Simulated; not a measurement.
## One crystal, many levels of theory: SnSeS (2H monolayer (Janus))

Aim: the gap of SnSeS (2H monolayer (Janus)) at several levels of theory on one structure, with the time that each takes.

Main program and level: unnamed code; density functionals, hybrids and G0W0, plane waves, PAW.

In doubt: masses and optical values from hybrid runs of this build are listed as unsure, which bears on the screening that GW takes from such a start.

### Step 1. The starting structure

The cell holds 3 atoms: 1 Sn, 1 S and 1 Se. Its edges and angles: a = 3.648 Å, b = 3.648 Å, c = 29.800 Å, α = 90.0°, β = 90.0°, γ = 120.0°. Vacuum lies along c.

The structure was relaxed with PBEsol. The runs that relaxed it are not among those shown. The Coulomb interaction is cut off across the vacuum.

The logs state that the PAW files were generated under PBE.

### Step 2. PBEsol on the 6×6×1 mesh

Levels along a band path and on the mesh show where this functional puts the band edges.

This step: DFT, PBEsol, plane waves, PAW; PAW set soft_1.

input.yaml

```yaml
crystal:
  lattice:
    - [3.6477638451, 0.0, 0.0]
    - [-1.8238819226, 3.1590561569, 0.0]
    - [0.0, 0.0, 29.8]
  atoms:
    - { symbol: Sn, position: [0.3333333333, 0.6666666667, 0.5026035403] }
    - { symbol: S, position: [0.6666666667, 0.3333333333, 0.5555371731] }
    - { symbol: Se, position: [0.6666666667, 0.3333333333, 0.4444628269] }
  periodic: [true, true, false]
kpoints:
  mp_grid: { grid: [6, 6, 1] }
  band_path:
    path:
      - [0, 0, 0]
      - [0.5, 0, 0]
      - [0.3333333333333, 0.3333333333333, 0]
      - [0, 0, 0]
    npoints: 10
hamiltonian:
  xc: pbesol
  pseudopotentials: { kind: paw, paw: { folder: soft_1 }, xc_functional: pbe }
scf:
  occupations: { method: fermi_dirac, width: 0.02 }
  n_extra_bands: 5
output:
  eigenvalues: true
  write_density: true
  write_potential: true
  elf: true
  volumetric_format: npy
```

Run with:

```console
> dft run input.yaml --threads 8 --pin off --max-ram 17510MiB --backend cpu --events-out ev --progress --plain --runs-dir out
```

Numbers of over 12 decimals in the logs are rounded to 6 here.

Log:

```text
scf.n_extra_bands = 5 over 18 filled bands (N_el = 36.0): the run solves 23 bands
Engine: dft, x86_64-unknown-linux-gnu
Pseudopotentials: kind: paw
Pseudopotential: Sn, paw, valence charge 14, recommended cutoff 420 eV (normal), soft_1/Sn.paw
Pseudopotential: S, paw, valence charge 6, recommended cutoff 420 eV (normal), soft_1/S.paw
Pseudopotential: Se, paw, valence charge 16, recommended cutoff 420 eV (normal), soft_1/Se.paw
Functional definition: PBEsol
  exchange = pbesol_x
  correlation = pbesol_c
Crystal: 3 atoms, lattice volume = 343.400 Å³
Basis set: ecut = 420 eV, 6615 PW (Γ)
Bands: 23, of which v1, the nominal top of the filled ones, is band 18 counted from 1 (17 counted from 0)
Symmetry: 6 space group operations
Space group: P3m1 (ITA 156), of the structure as read, at distance tolerance 7.0e-5 Å
k-points: 7 of 36 (time reversal used)
Non-local potential: Sn, projectors of the file, l = 0: 2, l = 1: 2, l = 2: 2, l = 3: 1
Non-local potential: S, projectors of the file, l = 0: 2, l = 1: 2, l = 2: 1
Non-local potential: Se, projectors of the file, l = 0: 2, l = 1: 2, l = 2: 3, l = 3: 1
PAW form: soft (Blöchl's): semilocal exchange-correlation on the pseudo side does not see the compensation charge
PAW frozen core: Sn, regenerated for the run's functional, and the local potential with it (the file was generated under x = pbe(κ = 0.804, μ = 0.219515), c = pbe(β = 0.066725))
PAW frozen core: S, regenerated for the run's functional, and the local potential with it (the file was generated under x = pbe(κ = 0.804, μ = 0.219515), c = pbe(β = 0.066725))
PAW frozen core: Se, regenerated for the run's functional, and the local potential with it (the file was generated under x = pbe(κ = 0.804, μ = 0.219515), c = pbe(β = 0.066725))
PAW one-centre angular grid: Sn, 590 points (default); XC on 64 Gauss nodes
PAW one-centre angular grid: S, 110 points (default); XC on 64 Gauss nodes
PAW one-centre angular grid: Se, 590 points (default); XC on 64 Gauss nodes
Initial density: superposition of atomic densities (neutral atoms: chi_scale 0, normalization atom)
Initial wavefunctions: pseudopotential atomic-orbital guess
Functional: x = pbesol(κ = 0.804, μ = 0.123457), c = pbesol(β = 0.046)
SCF iter   1: F=—  HF=-12259.674678 eV  |F-HF|=—  |Δ(HF+E_count)|=         —  Δρ=1.63e-2  dr2=1.63e0  ethr=3.10e-3  ⟨swp⟩=18.0  Hψ=1433  notcnv=0
preconditioner: auto → none  [insulator: Δε(μ)=0.477 eV  Ē_g=15.603 eV  σ=0.020 eV  W_gap=1.00  n_scr=16 (ndim 8)  ℏωp=10.2 eV  f_vac=0.758  D(μ)=0.00/eV (n_scr^D=0)  ε∞_Penn≈1.4]
SCF iter   2: F=—  HF=-12259.377088 eV  |F-HF|=—  |Δ(HF+E_count)|=   2.98e-1  Δρ=9.54e-3  dr2=1.35e0  ethr=3.10e-3  ⟨swp⟩=4.9  Hψ=440  notcnv=0  defer=5
preconditioner: auto → LDOS  [insulator: Δε(μ)=0.179 eV  Ē_g=9.605 eV  σ=0.020 eV  W_gap=0.98  n_scr=16 (ndim 8)  ℏωp=8.0 eV  f_vac=0.761  D(μ)=0.15/eV (n_scr^D=2)  ε∞_Penn≈1.7  β→1.0]
SCF iter   3: F=—  HF=-12259.186127 eV  |F-HF|=—  |Δ(HF+E_count)|=   1.91e-1  Δρ=2.92e-3  dr2=3.63e-2  ethr=3.10e-3  ⟨swp⟩=4.0  Hψ=286  notcnv=0  defer=5
SCF iter   4: F=—  HF=-12259.183117 eV  |F-HF|=—  |Δ(HF+E_count)|=   3.01e-3  Δρ=7.89e-4  dr2=4.36e-3  ethr=1.01e-4  ⟨swp⟩=4.4  Hψ=396  notcnv=0  defer=6
SCF iter   5: F=—  HF=-12259.181710 eV  |F-HF|=—  |Δ(HF+E_count)|=   1.41e-3  Δρ=1.93e-4  dr2=1.48e-4  ethr=1.21e-5  ⟨swp⟩=2.9  Hψ=306  notcnv=0  defer=6
SCF iter   6: F=—  HF=-12259.181729 eV  |F-HF|=—  |Δ(HF+E_count)|=   1.94e-5  Δρ=6.63e-5  dr2=5.75e-5  ethr=4.12e-7  ⟨swp⟩=3.6  Hψ=362  notcnv=0  defer=6
SCF iter   7: F=—  HF=-12259.181707 eV  |F-HF|=—  |Δ(HF+E_count)|=   2.28e-5  Δρ=1.92e-5  dr2=1.24e-6  ethr=1.60e-7  ⟨swp⟩=3.6  Hψ=295  notcnv=0  defer=6
SCF iter   8: F=-12259.181708 eV  HF=-12259.181708 eV  |F-HF|=2.81e-8  |Δ(HF+E_count)|=   1.53e-6  Δρ=4.73e-6  dr2=6.05e-8  ethr=2.78e-10  ⟨swp⟩=13.4  Hψ=915  notcnv=0
SCF 1 converged in 8 iterations: F = -12259.181708 eV  dr2 = 6.05e-8
[...]
NSCF: frozen V_eff on 31 k-points
WARN: The output density's exchange-correlation potential varies sharply where the density is thin. Do not read a vacuum level from v_tot or v_xc, or from such a field of the output density. On a cell that repeats whose density bears no net charge and no dipole along the vacuum's axis use v_es (v_loc + v_h of the components); under efield.dipole_correction with no amplitude use v_es + v_field, which holds any externa [...]
SCF converged after 8 iterations
Free energy (F): -12259.181708 eV
Harris-Foulkes:  -12259.181708 eV  (|F-HF|=2.81e-8)
Internal energy: -12259.180752 eV  (E = F + TS)
E sigma→0 (E₀):  -12259.181230 eV
Entropy (-TS):   -0.000956 eV (-0.319 meV/atom)
Fermi energy:    -5.669167 eV
--- Per-component energies (eV) ---
  E_band       = -984.154850
  E_kinetic    = 384.499279
  E_local      = -64279.669803  (includes V_loc(G=0)·N_el)
  E_nonlocal   = -170.968921
  E_hartree    = 31929.555182
  E_xc         = -295.906845
  E_vxc        = -251.602064  (∫ρ·V_xc dr)
  E_paw        = -6976.520655  (= ΣΔE_a)
  E_vpaw       = -525.508098  (= ΣTr[D̂ρ^β])
  E_aug_tail   = -0.000082  (compensation charges beyond the density's cutoff)
  E_ewald      = 27148.475852
  E_core_change = 1.355241  (= ΣΔE_core)
  E_smearing   = -0.000956  (= −TS)
  E_closure    = 0.000000  (closes the sum)
  Σ components = -12259.181708   (vs F -12259.181708, Δ=0.00e0)
--- Band table (eV; the first three rows and the last of 7) ---
  k-point 0: bands = [... 14 lower, -6.9432, -6.9432, -5.7272, -5.7272, -5.1303, -1.8588 (-1.8588°), -1.3721, -1.3721, ... 1 higher]
  k-point 1: bands = [... 14 lower, -7.7519, -7.3776, -6.9872, -5.9986, -4.2659, -2.3019, -0.8597 (-0.8597°), -0.8211, ... 1 higher]
  k-point 2: bands = [... 14 lower, -9.3707, -8.0851, -6.7536, -6.4119, -4.9974, -3.1070, -1.1222, -0.5603, ... 1 higher]
  k-point 6: bands = [... 14 lower, -9.7771, -9.3670, -8.3746, -6.2455, -4.7363, -3.4158, 0.2531, 0.5527, ... 1 higher]
  ° read free of the cell's end (the report's vacuum.weakly_bound_levels)
```

Wall time 2.7 s (8 threads of AMD EPYC 7B13 (Zen 3), shared host); peak memory 0.79 GiB; 17 s of CPU time.

This step gave:

```
filled bands                    : 18
gap                             : 0.1246 eV
valence top at                  : Γ
conduction bottom at            : M
least direct gap                : 0.5969 eV
cell height                     : 29.80 Å
thickness between outer atoms   : 3.310 Å
ionisation potential (top face) : 5.898 eV
electron affinity (top face)    : 5.774 eV
```

Over mesh and path the gap is 0.125 eV, from k = Γ to k = (0.500, 0.000, 0.000). The least direct gap found is 0.597 eV, at k = Γ. The program's warnings for this run: xc potential rough in thin density.

### Step 3. PBEsol+SOC on the 9×9×1 mesh

This run has two-component orbitals with spin-orbit coupling.

This step: DFT, PBEsol with spin-orbit coupling, plane waves, PAW; PAW set soft_1.

Changes to input.yaml since step 2:

```diff
@@ -11,3 +11,3 @@
 kpoints:
-  mp_grid: { grid: [6, 6, 1] }
+  mp_grid: { grid: [9, 9, 1] }
   band_path:
@@ -21,11 +21,10 @@
   xc: pbesol
-  pseudopotentials: { kind: paw, paw: { folder: soft_1 }, xc_functional: pbe }
+  pseudopotentials: { kind: paw_fr, paw: { folder: soft_1 }, xc_functional: pbe }
 scf:
   occupations: { method: fermi_dirac, width: 0.02 }
-  n_extra_bands: 5
+  n_extra_bands: 10
+magnetization:
+  noncollinear: true
+  spin_orbit: true
 output:
   eigenvalues: true
-  write_density: true
-  write_potential: true
-  elf: true
-  volumetric_format: npy
```

Log:

```text
[...]
non-collinear run that drives no moment, with spin-orbit: no starting moment large enough to seed its density (crystal.atoms[].spin), no starting occupations that ask for one, no magnetisation constraint and no magnetic field, so the semilocal B_xc is pinned to zero
Crystal: 3 atoms, lattice volume = 343.400 Å³
Basis set: ecut = 420 eV, 6615 PW (Γ)
Bands: 46, of which v1, the nominal top of the filled ones, is band 36 counted from 1 (35 counted from 0)
Symmetry: 6 space group operations + 6 with time reversal
[...]
k-points: 12 of 81 (time reversal used)
Projection manifold: j_resolved (fully-relativistic pseudo-atomic orbitals)
[...]
SCF iter   1: F=—  HF=-12261.935336 eV  |F-HF|=—  |Δ(HF+E_count)|=         —  Δρ=1.62e-2  dr2=1.60e0  dr2_m=0.00e0 (ungated)  ethr=3.10e-3  |M|=0.00e0 ∫|m|=0.00e0 μB  |m|>n=0.0e0 m-floor=0.0e0 τ_xc=0.0e0  β_m=0.30  ⟨swp⟩=16.9  Hψ=4187  notcnv=0
[...]
Absolute magnetization: 0.0000 μB (∫|m|)
  site 0: m = (+0.0000, +0.0000, +0.0000) μB, |m| = 0.0000 μB  (R = 1.09 Å)
  site 1: m = (+0.0000, +0.0000, +0.0000) μB, |m| = 0.0000 μB  (R = 1.09 Å)
  site 2: m = (+0.0000, +0.0000, +0.0000) μB, |m| = 0.0000 μB  (R = 1.12 Å)
Free energy (F): -12261.456508 eV
[...]
Internal energy: -12261.455658 eV  (E = F + TS)
E sigma→0 (E₀):  -12261.456083 eV
Entropy (-TS):   -0.000851 eV (-0.284 meV/atom)
Fermi energy:    -5.581512 eV
[...]
--- Band table (eV; the first three rows and the last of 12) ---
  k-point 0: bands = [... 32 lower, -5.8924, -5.8924, -5.5998, -5.5998, -5.1129, -5.1129, -2.0080 (-2.0080°), -2.0080 (-2.0080°), ... 6 higher]
  k-point 1: bands = [... 32 lower, -6.6018, -6.4888, -5.8725, -5.8509, -4.4972, -4.4232, -2.0232, -2.0129, ... 6 higher]
  k-point 2: bands = [... 32 lower, -7.1084, -7.0232, -6.1596, -6.1477, -4.3858, -4.3367, -2.6156, -2.5787, ... 6 higher]
  k-point 11: bands = [... 32 lower, -8.4399, -8.3216, -6.2616, -6.2487, -4.7900, -4.6798, -3.4659, -3.3787, ... 6 higher]
  ° read free of the cell's end (the report's vacuum.weakly_bound_levels)
[key lines of the parts left out:]
SCF converged after 10 iterations
Magnetization: |M| = 0.0000 μB,  M = (+0.0000, +0.0000, +0.0000) μB
```

The job ended after 15 s (8 threads; peak memory 2.3 GiB; 1.8 min of CPU time).

This step gave:

```yaml
filled_bands: 36
gap: 0.003335 eV
valence_top_at: Γ
conduction_bottom_at: M
least_direct_gap: 0.4869 eV
cell_height: 29.80 Å
thickness_between_outer_atoms: 3.310 Å
ionisation_potential_top_face: 5.774 eV
electron_affinity_top_face: 5.771 eV
```

Over mesh and path the gap is 0.003 eV, from k = Γ to k = (0.500, 0.000, 0.000). The least direct gap found is 0.487 eV, at k = Γ. A gap this narrow can be one between bands that have crossed; their order was not checked. It is no wider than five times the smearing of 0.02 eV. PBEsol+SOC against PBEsol: 0.003 − 0.125 = −0.122 eV. The runs also differ in mesh (6×6×1 and 9×9×1), so how much of this comes from spin-orbit coupling alone is not known. The order of the bands was not checked, so with a gap cut this far they may have crossed.

### Step 4. HSE06 on the 3×3×1 mesh

HSE06 mixes in a quarter of exact exchange at short range.

This step: DFT, HSE06, plane waves, PAW; PAW set soft_1.

input.yaml, the sections that differ from step 3:

```yaml
kpoints:
  mp_grid: { grid: [3, 3, 1] }
hamiltonian:
  xc: hse06
  pseudopotentials: { kind: paw, paw: { folder: soft_1 } }
scf:
  occupations: { method: fermi_dirac, width: 0.03 }
  n_extra_bands: 5
# crystal, output: as in step 3
# magnetization: removed
```

Log:

```text
[...]
exact exchange: scf.exx.singularity resolves to wigner_seitz, which cuts the screened interaction at the faces of the exchange supercell's Wigner-Seitz cell, so that each pair interacts once, at the shortest of its separations (the periodic images that this leaves out come, for a point-like exchange hole, to about 0.003 eV on a filled level). The cut falls within the interaction's reach, and what an exchange supercel [...]
[...]
Internal energy: -12401.246962 eV  (E = F + TS)
E sigma→0 (E₀):  -12401.246962 eV
Fermi energy:    -5.467189 eV
[...]
--- Band table (eV) ---
  k-point 0: bands = [... 14 lower, -7.5658, -7.5658, -6.1671, -6.1671, -4.7831, -1.3206, -0.8795, -0.8795, ... 1 higher]
  k-point 1: bands = [... 14 lower, -10.0968, -8.7896, -7.3233, -6.9099, -4.6782, -2.7336, -0.5632, 0.0326, ... 1 higher]
  k-point 2: bands = [... 14 lower, -10.5502, -10.1616, -8.9809, -6.7779, -4.4063, -3.0443, 0.8920, 1.2004, ... 1 higher]
  the weakly bound empty levels are not read free of the cell's end (exact_exchange)
[key lines of the parts left out:]
Free energy (F): -12401.246962 eV
```

Run time: 9.7 s. Hardware: 8 threads; peak memory 1.2 GiB.

Numbers from this step:

```
gap                             : 1.384 eV
valence top at                  : k = Γ
conduction bottom at            : k = Γ
least direct gap                : 1.384 eV
ionisation potential (top face) : 6.354 eV
electron affinity (top face)    : 4.970 eV
exact-exchange fraction         : 0.25
```

Over mesh the gap is 1.384 eV, direct, at k = Γ. HSE06 against PBEsol: 1.384 − 0.125 = +1.259 eV. The runs also differ in mesh (6×6×1 and 3×3×1), and the conduction bottom lies at another k point, so how much of this comes from the functional alone is not known.

### Step 5. G0W0@HSE06, 3×3×1 mesh, 389 empty bands, screening to 63 eV, PAW set soft_1 files

G0W0 replaces the xc potential by a self-energy built once from the orbitals of the start. Levels are corrected in the window of bands that the input names, at points of the mesh.

This step: G0W0 on HSE06, plane waves, PAW; PAW set soft_1.

Changes to input.yaml since step 4:

```diff
@@ -16,5 +16,8 @@
 scf:
-  occupations: { method: fermi_dirac, width: 0.03 }
-  n_extra_bands: 5
-output:
-  eigenvalues: true
+  occupations: { method: fixed }
+gw:
+  n_empty_bands: 389
+  ecut_chi: 63
+  qp_bands: [v2, c2]
+  qp_kpoints: band_edges
+  screening: { model: contour_deformation }
```

Log:

```text
[...]
davidson cushion auto → on  (no smearing: the cushion is to keep the highest requested band from converging to the state above it; pin scf.eigensolver.cushion to override)
Crystal: 3 atoms, lattice volume = 343.400 Å³
Basis set: ecut = 420 eV, 6615 PW (Γ)
Bands: 22, of which v1, the nominal top of the filled ones, is band 18 counted from 1 (17 counted from 0)
[... 1 set-up line left out ...]
[...]
k-points: 3 of 9 (time reversal used)
[...]
1    19     -4.6783   -10.4905    -3.2227   -14.0871  0.7433    -4.2985    -4.3043  root
     1    20     -2.7337    -7.6711    -3.7436   -11.5832  0.7509    -2.5641    -2.5652  root
     2    17     -8.9809   -16.5392     2.2979   -14.3383  0.7305    -8.8842    -8.8840  root
     2    18     -6.7779   -17.5590     1.9951   -15.6297  0.7228    -6.7122    -6.7120  root
     2    19     -4.4064   -10.8613    -3.0845   -14.3342  0.7399    -4.0116    -4.0180  root
     2    20     -3.0444    -7.7934    -3.5541   -11.5217  0.7424    -2.8689    -2.8701  root
[key lines of the parts left out:]
Free energy (F): -12401.246962 eV
Fermi energy:    -6.167114 eV
```

Run time: 77 s. Hardware: 8 threads; peak memory 2.2 GiB.

This step gave:

```yaml
bands_summed: 407
plane_waves_in_the_screening_matrix: 417
g0w0_gap_over_the_corrected_points: 1.629 eV
k_of_the_valence_top: 0, 0, 0
k_of_the_conduction_bottom: 0, 0, 0
starting_gap_on_the_mesh: 1.384 eV
z_at_the_valence_top: 0.7224
z_at_the_conduction_bottom: 0.7473
least_direct_g0w0_gap_over_the_corrected_points: 1.629 eV
```

Over all 3 irreducible mesh points the G0W0 gap is 1.629 eV, direct, at k = Γ. The HSE06 gap of this run on the mesh is 1.384 eV. The two states that bound the G0W0 gap lie that far apart at the start, so the correction of the gap is 1.629 − 1.384 = +0.245 eV. The program's warnings for this run: coarse exchange mesh.

### Step 6. Gap and time by level

Each gap is the least one over the points named; times are wall times on shared hosts, not benchmarks. A G0W0 time includes the run's own self-consistent start.

| level | mesh | files, cutoff | bands summed, screening | points | gap (eV) | valence top | conduction bottom | least direct gap (eV) | time |
| --- | --- | --- | --- | --- | --- | --- | --- | --- | --- |
| PBEsol | 6×6×1 | soft_1 PAW, 420 eV | - | mesh and path | 0.125 | Γ | (0.500, 0.000, 0.000) | 0.597 | 2.7 s |
| PBEsol+SOC | 9×9×1 | soft_1 PAW, 420 eV | - | mesh and path | 0.003 | Γ | (0.500, 0.000, 0.000) | 0.487 | 15 s |
| HSE06 | 3×3×1 | soft_1 PAW, 420 eV | - | mesh | 1.384 | Γ | Γ | 1.384 | 9.7 s |
| G0W0@HSE06 | 3×3×1 | soft_1 PAW, 420 eV | 407, 63 eV | all 3 irreducible mesh points | 1.629 | Γ | Γ | 1.629 | 77 s |

### Step 7. Summary of results

```json
{"PBEsol, over mesh and path": "0.125 eV", "PBEsol+SOC, over mesh and path": "0.003 eV", "HSE06, over mesh": "1.384 eV", "G0W0@HSE06, over all 3 irreducible mesh points": "1.629 eV", "known limits": "finite bands, screening cutoff and k mesh; no spin-orbit coupling in G0W0; crude mesh"}
```

In words: The rows run from 0.003 eV (PBEsol+SOC) to 1.629 eV (G0W0@HSE06). They differ in mesh and the points over which the gap was sought as well as in level, so only pairs that share these are like for like. G0W0@HSE06 moves the gap of its own start on the mesh by 1.629 − 1.384 = +0.245 eV, between the same two levels. Both edges that HSE06 shows over mesh lie at k points where levels were corrected. Levels at other points were not corrected, so a lower G0W0 gap elsewhere in the zone is not ruled out. What spin-orbit coupling does to the G0W0 levels was not computed, so no sum with the G0W0 gap is formed. For G0W0@HSE06: no second run with other bands and screening cutoff is shown, so the distance to the basis limit is not known. For G0W0@HSE06: the program's warnings for this run: coarse exchange mesh. The G0W0 runs are scalar-relativistic. No pair of G0W0 runs that differ in the mesh alone is shown (3×3×1 is a supercell whose nearest images lie 11 Å apart), so the error from the mesh is not known here. G0W0 is shown with one set of atomic data (soft_1 PAW), so the error from the files is not known here. The 3×3×1 mesh is crude for this cell: the images of its supercell lie only 11 Å apart.

[Paths, hosts, dates, memory and timing lines, banners, echoed tables and standing remarks are left out of the program output.]

[Logs are printed without paths, hosts, clocks, repeated set-up lines and the standing remarks that a program may print on its own settings, such as how far it seeks lower states.]

[Runs of the session that timed out or met a known fault of the program may be left out.]

[Cells called generated may have been cut or substituted from an entry of the Crystallography Open Database or the Materials Project.]

[Hosts, paths, dates, database ids (printed as entryN), source tags and the programs' standing remarks are cut or masked in the printed files.]
